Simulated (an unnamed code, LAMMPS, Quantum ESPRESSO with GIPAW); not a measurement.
# From 17O NMR to local structure in Si6Al2H4O17

The model is a hydrous aluminosilicate glass of 29 atoms, Si6Al2H4O17, relaxed by DFT. Its 17O parameters were calculated by GIPAW (PBE, shifts against liquid water), field gradients by PAW.

Simulated spectrum: 17O fast MAS, 16.4 T (94.7 MHz), central transition to second order, lines broadened by 8 ppm; rigid lattice, with dipolar and J couplings and satellite transitions left out.

| δ (ppm) | intensity |
| --- | --- |
| 103.3 | 0.00 |
| 96.8 | 0.00 |
| 90.3 | 0.00 |
| 83.8 | 0.00 |
| 77.3 | 0.00 |
| 70.7 | 0.01 |
| 64.2 | 0.04 |
| 57.7 | 0.09 |
| 51.2 | 0.21 |
| 44.6 | 0.42 |
| 38.1 | 0.76 |
| 31.6 | 1.00 |
| 31.1 | 1.00 |
| 25.1 | 0.90 |
| 18.6 | 0.75 |
| 12.0 | 0.53 |
| 5.5 | 0.39 |
| -1.0 | 0.32 |
| -7.5 | 0.22 |
| -14.1 | 0.19 |
| -20.6 | 0.16 |
| -27.1 | 0.14 |
| -33.6 | 0.13 |
| -40.1 | 0.08 |
| -46.7 | 0.05 |
| -53.2 | 0.04 |
| -59.7 | 0.03 |
| -66.2 | 0.02 |
| -72.8 | 0.02 |
| -79.3 | 0.01 |
| -85.8 | 0.00 |
| -92.3 | 0.00 |
| -98.8 | 0.00 |
| -105.4 | 0.00 |
| -111.9 | 0.00 |
| -118.4 | 0.00 |
| -124.4 | 0.00 |

Well-separated maxima, weaker and overlapping ones left out (ppm: height): 31.1: 1.00.

```csv
line,δ_iso (ppm),span on the shift scale (ppm),|C_Q| (MHz),η_Q
1,67.3,39.1,5.59,0.48
2,59.1,46.8,5.97,0.38
3,52.7,33.5,4.26,0.97
4,52.6,53.3,5.91,0.27
5,52.2,58.1,5.57,0.35
6,48.2,45.5,4.34,0.67
7,46.7,63.0,6.07,0.16
8,45.5,44.8,6.02,0.41
9,44.7,73.5,6.37,0.07
10,41.9,36.7,3.97,0.48
11,37.0,36.4,7.12,0.68
12,36.2,56.6,3.92,0.28
13,36.1,48.1,4.54,0.27
14,34.8,33.4,7.51,0.60
15,27.3,67.9,5.44,0.09
16,22.2,45.4,7.50,0.96
17,20.6,46.9,7.44,0.61
```

Which structural unit stands behind each line?

In the model: bridging Si-O-Si: lines 1, 2, 4, 5, 7, 8, 9; bridging Al-O-Si: lines 3, 6, 10, 12, 13, 15; bridging Al-OH-Si: lines 11, 14; Si-OH: lines 16, 17. Some classes lie closer than the error of the calculation, or overlap, so these parameters alone don't settle every line.

```csv
atom,surroundings,mean bond (Å),bridge angle (°),δ_iso (ppm)
O18,bridging Si-O-Si,1.656,128,67.3
O26,bridging Si-O-Si,1.643,129,59.1
O20,bridging Al-O-Si,1.728,128,52.7
O19,bridging Si-O-Si,1.627,142,52.6
O16,bridging Si-O-Si,1.635,136,52.2
O24,bridging Al-O-Si,1.689,119,48.2
O28,bridging Si-O-Si,1.622,147,46.7
O27,bridging Si-O-Si,1.623,134,45.5
O14,bridging Si-O-Si,1.626,153,44.7
O21,bridging Al-O-Si,1.691,125,41.9
O29,bridging Al-OH-Si,1.765,125,37.0
O15,bridging Al-O-Si,1.646,137,36.2
O17,bridging Al-O-Si,1.688,134,36.1
O25,bridging Al-OH-Si,1.792,125,34.8
O23,bridging Al-O-Si,1.648,167,27.3
O13,Si-OH,1.678,-,22.2
O22,Si-OH,1.627,-,20.6
```

Al-O-Si bridges have a mean P_Q of 4.6 MHz and Si-O-Si bridges 6.0 MHz, the drop that parts them in ¹⁷O MQMAS. Over the 7 sites of class bridging Si-O-Si, δ_iso falls with the mean bridging angle, by 0.66 ppm for each degree (correlation -0.75; few points, so a rough guide). A cell this small, quenched at 10 K/ps, samples local units but gives no reliable shares of them. The protons were placed by hand on the quenched network, so some sit on bridging oxygens, where a real glass might have hydrolysed the bridge. In tests on four oxide crystals this set-up gave field gradients 4 to 9 % above those of a second PAW code at oxygen, and 6 % below at Al in corundum. The k mesh (2×2×2, shifted) is coarse and was not converged for this cell. The reference line of 17O has a scatter of 5.0 ppm.

Measured cost of this study's runs, whether or not they are used above (PBE, Al2Si6H4O17, 29 atoms, k-mesh 2×2×2), on shared hosts:

| program | run | cutoff | hardware | wall time |
| --- | --- | --- | --- | --- |
| unnamed code | SCF and fields at the nuclei | 420 eV | 4 threads of Arm Neoverse V1 | 7.8 s |

Each time is that of one step. Some steps read the files of earlier runs, which need not all be listed here.

[Logs are printed without paths, hosts, clocks, repeated set-up lines and the standing remarks that a program may print on its own settings, such as how far it seeks lower states.]

[Hosts, paths, dates, database ids (printed as entryN), source tags and the programs' standing remarks are cut or masked in the printed files.]

[Where a shifted k mesh is named, it is that of the shielding runs; field gradients and relaxations by the unnamed code can have run on the unshifted mesh.]

[This study's Quantum ESPRESSO runs used a patched development version (8.0dev).]
